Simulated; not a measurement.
# Si2WN4 (MoSi2N4 type monolayer): band gap by G0W0 on PBEsol

Aim: the quasiparticle gap of Si2WN4 (MoSi2N4 type monolayer), starting from PBEsol.

Calculated with an electronic-structure code; PBEsol, then G0W0 on it, plane waves, PAW.

## Step 1: The structure

The cell holds 7 atoms: 1 W, 4 N and 2 Si. Cell: a = 2.910 Å, b = 2.910 Å, c = 41.200 Å, α = 90.0°, β = 90.0°, γ = 120.0°. It derives from N4Si2W1. Vacuum lies along c.

Coordinates:

```xyz
7
Lattice="2.9100 0.0000 0.0000 -1.4550 2.5201 0.0000 0.0000 0.0000 41.2000" Properties=species:S:1:pos:R:3
W     0.0000    0.0000   20.6000
N     0.0000    1.6801   21.8500
N     0.0000    1.6801   19.3500
Si    0.0000    1.6801   23.6000
Si    0.0000    1.6801   17.6000
N     1.4550    0.8400   24.1000
N     1.4550    0.8400   17.1000
```

The start is a generated structure, not a measured one. At the settings of the band run the largest force is still 0.08 eV/Å. Spin-orbit coupling is left out unless a step names it. The Coulomb interaction is cut off across the vacuum.

## Step 2: Relaxing the structure

A relaxation at this level of theory: leftover forces would pass straight into the levels.

This step: DFT, PBEsol-D3(BJ), plane waves, PAW; PAW set soft_1.

File input.yaml:

```yaml
crystal:
  lattice:
    - [2.91, 0.0, 0.0]
    - [-1.455, 2.520133925, 0.0]
    - [0.0, 0.0, 41.2]
  atoms:
    - { symbol: W, position: [0.0, 0.0, 0.5] }
    - { symbol: "N", position: [0.3333333333, 0.6666666667, 0.5303398058] }
    - { symbol: "N", position: [0.3333333333, 0.6666666667, 0.4696601942] }
    - { symbol: Si, position: [0.3333333333, 0.6666666667, 0.572815534] }
    - { symbol: Si, position: [0.3333333333, 0.6666666667, 0.427184466] }
    - { symbol: "N", position: [0.6666666667, 0.3333333333, 0.5849514563] }
    - { symbol: "N", position: [0.6666666667, 0.3333333333, 0.4150485437] }
  periodic: [true, true, false]
kpoints:
  mp_grid: { grid: [9, 9, 1] }
hamiltonian:
  xc: pbesol
  dispersion: d3bj
  pseudopotentials: { kind: paw, paw: { folder: soft_1 }, xc_functional: pbe }
scf:
  occupations: { method: fermi_dirac, width: 0.02 }
relax:
  f_tol: 0.01
  max_steps: 100
  cell: {}
output:
  write_density: true
  write_potential: true
  elf: true
  volumetric_format: npy
```

Run with:

```sh
$ dft run input.yaml --threads 2 --pin off --max-ram 92160MiB --backend cuda --events-out ev --progress --plain --runs-dir out --devices 1 --max-vram 13GiB
```

Numbers of over 12 decimals in the logs are rounded to 6 here.

Log:

```text
GPUs: using 1 of 1 available (devices: 1).
Engine: dft, x86_64-unknown-linux-gnu
Pseudopotentials: kind: paw
Pseudopotential: W, paw, valence charge 14, recommended cutoff 420 eV (normal), soft_1/W.paw
Pseudopotential: N, paw, valence charge 5, recommended cutoff 420 eV (normal), soft_1/N.paw
Pseudopotential: Si, paw, valence charge 4, recommended cutoff 420 eV (normal), soft_1/Si.paw
Functional definition: PBEsol
  exchange = pbesol_x
  correlation = pbesol_c
device memory: the entry about to start is reckoned to put 1.9 GiB on a device that reports 38.5 GiB free (of which the cap on the GPU budget leaves the run 13.0 GiB)
GPU FFT provider: cuFFT
GPU libraries: cuBLAS 13.8.2, cuFFT 12.4.0, cuSOLVER 12.3.4
Crystal: 7 atoms, lattice volume = 302.144 Å³
Basis set: ecut = 420 eV, 5861 PW (Γ), exchange–correlation on 40×40×576 points (8 copies of the dense FFT grid, shifted against one another)
Bands: 28, of which v1, the nominal top of the filled ones, is band 21 counted from 1 (20 counted from 0)
Symmetry: 12 space group operations
Space group: P-6m2 (ITA 187), of the structure as read, at distance tolerance 6.7e-5 Å
k-points: 12 of 81 (time reversal used)
Non-local potential: W, projectors of the file, l = 0: 3, l = 1: 2, l = 2: 2, l = 3: 1
Non-local potential: N, projectors of the file, l = 0: 2, l = 1: 2, l = 2: 1
Non-local potential: Si, projectors of the file, l = 0: 2, l = 1: 2, l = 2: 1
PAW form: soft (Blöchl's): semilocal exchange-correlation on the pseudo side does not see the compensation charge
PAW frozen core: W, regenerated for the run's functional, and the local potential with it (the file was generated under x = pbe(κ = 0.804, μ = 0.219515), c = pbe(β = 0.066725))
PAW frozen core: N, regenerated for the run's functional, and the local potential with it (the file was generated under x = pbe(κ = 0.804, μ = 0.219515), c = pbe(β = 0.066725))
PAW frozen core: Si, regenerated for the run's functional, and the local potential with it (the file was generated under x = pbe(κ = 0.804, μ = 0.219515), c = pbe(β = 0.066725))
PAW one-centre angular grid: W, 590 points (default); XC on 64 Gauss nodes
PAW one-centre angular grid: N, 110 points (default); XC on 64 Gauss nodes
PAW one-centre angular grid: Si, 110 points (default); XC on 64 Gauss nodes
Initial density: superposition of atomic densities (neutral atoms: chi_scale 0, normalization atom)
Initial wavefunctions: pseudopotential atomic-orbital guess
GPU buffer pool allocated for 115200 grid points (all kernels)
GPU transforms: local potential and band sums: pruned to the plane-wave sphere, on 20×20×288
Functional: x = pbesol(κ = 0.804, μ = 0.123457), c = pbesol(β = 0.046)
SCF iter   1: F=—  HF=-13030.410047 eV  |F-HF|=—  |Δ(HF+E_count)|=         —  Δρ=8.42e-2  dr2=2.38e1  ethr=3.10e-3  ⟨swp⟩=19.4  Hψ=3463  notcnv=0
preconditioner: auto → Resta (q_TF=auto, 1.964 Å⁻¹)  ε∞=1.8  [insulator: Δε(μ)=2.341 eV  Ē_g=13.560 eV  σ=0.020 eV  W_gap=1.00  n_scr=24 (ndim 8)  ℏωp=12.5 eV  f_vac=0.735  D(μ)=0.00/eV (n_scr^D=0)  ε∞_Penn≈1.8  vacuum switching on, ρ_ref=1.3e-2 e/Å³]
SCF iter   2: F=—  HF=-13024.600214 eV  |F-HF|=—  |Δ(HF+E_count)|=    5.81e0  Δρ=4.11e-2  dr2=5.87e0  ethr=3.10e-3  ⟨swp⟩=6.0  Hψ=1479  notcnv=0  defer=12
SCF iter   3: F=—  HF=-13023.626501 eV  |F-HF|=—  |Δ(HF+E_count)|=   9.74e-1  Δρ=1.59e-2  dr2=6.97e-1  ethr=3.10e-3  ⟨swp⟩=4.6  Hψ=991  notcnv=0  defer=12
SCF iter   4: F=—  HF=-13023.498939 eV  |F-HF|=—  |Δ(HF+E_count)|=   1.28e-1  Δρ=7.59e-3  dr2=9.31e-2  ethr=1.66e-3  ⟨swp⟩=3.2  Hψ=555  notcnv=0  defer=12
SCF iter   5: F=—  HF=-13023.499919 eV  |F-HF|=—  |Δ(HF+E_count)|=   9.80e-4  Δρ=1.78e-3  dr2=1.75e-2  ethr=2.22e-4  ⟨swp⟩=3.5  Hψ=750  notcnv=0  defer=12
SCF iter   6: F=—  HF=-13023.496762 eV  |F-HF|=—  |Δ(HF+E_count)|=   3.16e-3  Δρ=5.03e-4  dr2=1.37e-3  ethr=4.16e-5  ⟨swp⟩=3.6  Hψ=749  notcnv=0  defer=12
SCF iter   7: F=—  HF=-13023.496561 eV  |F-HF|=—  |Δ(HF+E_count)|=   2.01e-4  Δρ=1.98e-4  dr2=2.78e-4  ethr=3.27e-6  ⟨swp⟩=3.5  Hψ=878  notcnv=0  defer=12
SCF iter   8: F=—  HF=-13023.496569 eV  |F-HF|=—  |Δ(HF+E_count)|=   8.12e-6  Δρ=6.69e-5  dr2=2.27e-5  ethr=6.62e-7  ⟨swp⟩=2.8  Hψ=550  notcnv=0  defer=12
SCF iter   9: F=—  HF=-13023.496723 eV  |F-HF|=—  |Δ(HF+E_count)|=   1.54e-4  Δρ=1.94e-5  dr2=1.23e-6  ethr=5.41e-8  ⟨swp⟩=3.2  Hψ=704  notcnv=0  defer=12
SCF iter  10: F=-13023.496723 eV  HF=-13023.496723 eV  |F-HF|=4.40e-8  |Δ(HF+E_count)|=   1.79e-8  Δρ=4.48e-6  dr2=6.30e-8  ethr=2.38e-10  ⟨swp⟩=15.1  Hψ=4111  notcnv=0
SCF 1 converged in 10 iterations: F = -13023.496723 eV  dr2 = 6.30e-8
  greatest PAW one-centre occupation: 0.999 electrons in one spin orbital (limit 2), on the W atom at site 0 (counted from 0), in its partial waves of l = 0
relax step   1: F+E_penalty+E_count = -13023.49672276 eV  Δ(F+E_penalty+E_count) = +0.000e0 eV  max|allowed force component| = 3.060e-1 eV/Å  Δτ_max = 0.0000 Å  P = -7.543 N/m  Ω = 302.144 Å³  fix = [c, alpha, beta]  reactions: c +0.000 N/m  (10 SCF iters, dr2 threshold 1.00e-7 eV, accepted)
[... from here on, the SCF cycles and remarks between the steps are left out ...]
[...]
relax step   4: F+E_penalty+E_count = -13023.53958257 eV  Δ(F+E_penalty+E_count) = -1.812e-4 eV  max|allowed force component| = 2.590e-2 eV/Å  Δτ_max = 0.0059 Å  P = -0.020 N/m  Ω = 296.658 Å³  energy of the carried Pulay correction = +2.441e-3 eV  fix = [c, alpha, beta]  reactions: c +0.000 N/m  (5 SCF iters, dr2 threshold 1.11e-7 eV, accepted)
relax step   5: F+E_penalty+E_count = -13023.53959078 eV  Δ(F+E_penalty+E_count) = -8.215e-6 eV  max|allowed force component| = 1.657e-2 eV/Å  Δτ_max = 0.0008 Å  P = +0.042 N/m  Ω = 296.668 Å³  energy of the carried Pulay correction = +2.437e-3 eV  fix = [c, alpha, beta]  reactions: c +0.000 N/m  (5 SCF iters, dr2 threshold 4.19e-8 eV, accepted)
relax step   6: F+E_penalty+E_count = -13023.53959348 eV  Δ(F+E_penalty+E_count) = -2.697e-6 eV  max|allowed force component| = 2.568e-4 eV/Å  Δτ_max = 0.0003 Å  P = -0.000 N/m  Ω = 296.678 Å³  energy of the carried Pulay correction = +2.433e-3 eV  fix = [c, alpha, beta]  reactions: c +0.000 N/m  (4 SCF iters, dr2 threshold 1.72e-8 eV, accepted)
relax step   7: F+E_penalty+E_count = -13023.53746659 eV  Δ(F+E_penalty+E_count) = +2.127e-3 eV  max|allowed force component| = 2.044e-4 eV/Å  Δτ_max = 0.0000 Å  P = -0.066 N/m  Ω = 296.678 Å³  fix = [c, alpha, beta]  reactions: c +0.000 N/m  stress off target by 6.56e-2 N/m on what of the cell is left free  SCF on the basis re-selected at this cell (its energy is not comparable with the rows above)  (7 SCF iters)
relax step   8: F+E_penalty+E_count = -13023.53749172 eV  Δ(F+E_penalty+E_count) = -2.513e-5 eV  max|allowed force component| = 1.411e-4 eV/Å  Δτ_max = 0.0002 Å  P = -0.002 N/m  Ω = 296.627 Å³  energy of the carried Pulay correction = +2.255e-5 eV  fix = [c, alpha, beta]  reactions: c +0.000 N/m  (5 SCF iters, dr2 threshold 3.72e-9 eV, accepted)
relax step   9: F+E_penalty+E_count = -13023.53748559 eV  Δ(F+E_penalty+E_count) = +6.123e-6 eV  max|allowed force component| = 1.219e-4 eV/Å  Δτ_max = 0.0000 Å  P = -0.002 N/m  Ω = 296.627 Å³  fix = [c, alpha, beta]  reactions: c +0.000 N/m  stress off target by 2.10e-3 N/m on what of the cell is left free  SCF on the basis re-selected at this cell (its energy is not comparable with the rows above)  (6 SCF iters)
basis re-selected at this cell: Δ(F+E_penalty+E_count) = +6.123e-6 eV, ΔP = -0.000 N/m vs the last step (what re-selecting the basis moved, of the pressure what is left beyond the Pulay correction that the steps carried, after the strain that the cell walked since its last selection, with what the two solves' SCF thresholds leave and, on support functions, any second-order correction that the steps lacked; it is no m [...]
WARN: The output density's exchange-correlation potential varies sharply where the density is thin. Do not read a vacuum level from v_tot or v_xc, or from such a field of the output density. On a cell that repeats whose density bears no net charge and no dipole along the vacuum's axis use v_es (v_loc + v_h of the components); under efield.dipole_correction with no amplitude use v_es + v_field, which holds any externa [...]
SCF converged after 6 iterations
Free energy (F): -13023.537486 eV
Harris-Foulkes:  -13023.537486 eV  (|F-HF|=1.20e-10)
Internal energy: -13023.537486 eV  (E = F + TS)
E sigma→0 (E₀):  -13023.537486 eV
Fermi energy:    -4.140526 eV
--- Per-component energies (eV) ---
  E_band       = -865.011826
  E_kinetic    = 1037.999300
  E_local      = -172071.993313  (includes V_loc(G=0)·N_el)
  E_nonlocal   = 160.199125
  E_hartree    = 85446.293593
  E_xc         = -618.723865
  E_vxc        = -633.726217  (∫ρ·V_xc dr)
  E_paw        = -9940.938734  (= ΣΔE_a)
  E_vpaw       = -250.081445  (= ΣTr[D̂ρ^β])
  E_aug_tail   = 0.003607  (compensation charges beyond the density's cutoff)
  E_ewald      = 82964.689258
  E_disp       = -1.463832  (pairwise vdW)
  E_core_change = 0.397374  (= ΣΔE_core)
  E_smearing   = -0.000000  (= −TS)
  E_closure    = 0.000000  (closes the sum)
  Σ components = -13023.537486   (vs F -13023.537486, Δ=0.00e0)
--- Forces (eV/Å), atoms counted from 1 ---
  atom   1  W      0.00000000    -0.00000000     0.00000000
  atom   2  N      0.00000000     0.00000000    -0.00012188
  atom   3  N      0.00000000     0.00000000     0.00012188
  atom   4  Si    -0.00000000     0.00000000    -0.00004845
  atom   5  Si     0.00000000     0.00000000     0.00004845
  atom   6  N      0.00000000    -0.00000000     0.00007042
  atom   7  N      0.00000000    -0.00000000    -0.00007042
  max |Σ_I F_I| component: 2.78e-16 eV/Å
--- 2D stress c σ (N/m, compression-positive) ---
       -0.002104       0.000000       0.000000
        0.000000      -0.002104       0.000000
        0.000000       0.000000       0.000000
  P = ½ c Tr σ = -0.0021 N/m
--- Band table (eV; the first three rows and the last of 12) ---
  k-point 0: bands = [... 17 lower, -8.0480, -8.0480, -7.8794, -5.1796, -2.2183, -2.2183, -1.5495 (-1.5495°), -1.5495 (-1.5495°), ... 3 higher]
  k-point 1: bands = [... 17 lower, -8.3330, -8.2930, -7.6906, -5.4738, -2.4254, -2.2155, -1.7119, -1.1842 (-1.1842°), ... 3 higher]
  k-point 2: bands = [... 17 lower, -8.8167, -8.6903, -7.7974, -6.2932, -2.2520, -2.1170, -1.5268, -0.4051 (-0.4051°), ... 3 higher]
  k-point 11: bands = [... 17 lower, -8.7035, -8.0501, -7.7519, -5.5257, -3.0876, -0.3876, -0.2160, 0.0351, ... 3 higher]
  ° read free of the cell's end (the report's vacuum.weakly_bound_levels)
--- Relaxed structure (7 steps of the walk, 7 accepted, 2 SCFs on fresh bases) ---
  F+E_penalty+E_count = -13023.53748559 eV   max|allowed force component| = 1.219e-4 eV/Å   (the final SCF, on the basis selected at the relaxed cell)
  cell:  # Å, volume = 296.6271 Å³
    - [2.883311, 0, 0.0]
    - [-1.441655, 2.497021, 0.0]
    - [0.0, 0.0, 41.2]
  atoms:
    - { symbol: W, position: [-4.758098676895716e-17, -5.2867763078234654e-17, 0.500000] }
    - { symbol: N, position: [0.333333, 0.666667, 0.530161] }
    - { symbol: N, position: [0.333333, 0.666667, 0.469839] }
    - { symbol: Si, position: [0.333333, 0.666667, 0.572277] }
    - { symbol: Si, position: [0.333333, 0.666667, 0.427723] }
    - { symbol: N, position: [0.666667, 0.333333, 0.584599] }
    - { symbol: N, position: [0.666667, 0.333333, 0.415401] }
```

It took 27 s on 1 × NVIDIA H100 80GB HBM3 (shared by 6 runs) with 2 threads of AMD EPYC 7R13 (Zen 3), shared host; peak memory 0.99 GiB; 28 s of CPU time.

The steps of the relaxation:

```
step  energy less that of the first step (eV)  largest force component (eV/Å)  volume (Å³)
   1                                   0.0000                          0.3060       302.14
   2                                  -0.0378                          0.2833       298.05
   3                                  -0.0427                          0.0422       296.34
   4                                  -0.0429                          0.0259       296.66
   5                                  -0.0429                          0.0166       296.67
   6                                  -0.0429                          0.0003       296.68
  7*                                  -0.0407                          0.0002       296.68
   8                                  -0.0408                          0.0001       296.63
  9*                                  -0.0408                          0.0001       296.63
```

Relaxation steps marked * repeat the geometry before them on a plane-wave basis chosen anew for their cell, so energy and pressure can jump there.

Forces are held to the 12 operations that the run works with; a distortion that breaks them can't arise in this run.

```
cell as run  before  after  change
      a (Å)   2.910  2.883  -0.9 %
      b (Å)   2.910  2.883  -0.9 %
```

The atoms that moved most (Å, along periodic axes as changes of fractional coordinates times the final cell, across vacuum about the mean position):

```
atom     dx     dy      dz  length
 Si4  0.000  0.000  -0.022   0.022
 Si5  0.000  0.000   0.022   0.022
  N6  0.000  0.000  -0.015   0.015
  N7  0.000  0.000   0.015   0.015
  N2  0.000  0.000  -0.007   0.007
  N3  0.000  0.000   0.007   0.007
```

Final coordinates:

```cif
data_structure
_symmetry_space_group_name_H-M 'P 1'
_symmetry_Int_Tables_number 1
_cell_length_a 2.8833
_cell_length_b 2.8833
_cell_length_c 41.2000
_cell_angle_alpha 90.000
_cell_angle_beta 90.000
_cell_angle_gamma 120.000
_cell_volume 296.63
loop_
_atom_site_label
_atom_site_type_symbol
_atom_site_fract_x
_atom_site_fract_y
_atom_site_fract_z
_atom_site_occupancy
W1 W 0.00000 0.00000 0.50000 1
N2 N 0.33333 0.66667 0.53016 1
N3 N 0.33333 0.66667 0.46984 1
Si4 Si 0.33333 0.66667 0.57228 1
Si5 Si 0.33333 0.66667 0.42772 1
N6 N 0.66667 0.33333 0.58460 1
N7 N 0.66667 0.33333 0.41540 1
```

[end of part 1 of 3]

[Paths, hosts, dates, memory and timing lines, banners, echoed tables and standing remarks are left out of the program output.]

[Logs are printed without paths, hosts, clocks, repeated set-up lines and the standing remarks that a program may print on its own settings, such as how far it seeks lower states.]

[Runs of the session that timed out or met a known fault of the program may be left out.]

[Cells called generated may have been cut or substituted from an entry of the Crystallography Open Database or the Materials Project.]

[Hosts, paths, dates, database ids (printed as entryN), source tags and the programs' standing remarks are cut or masked in the printed files.]
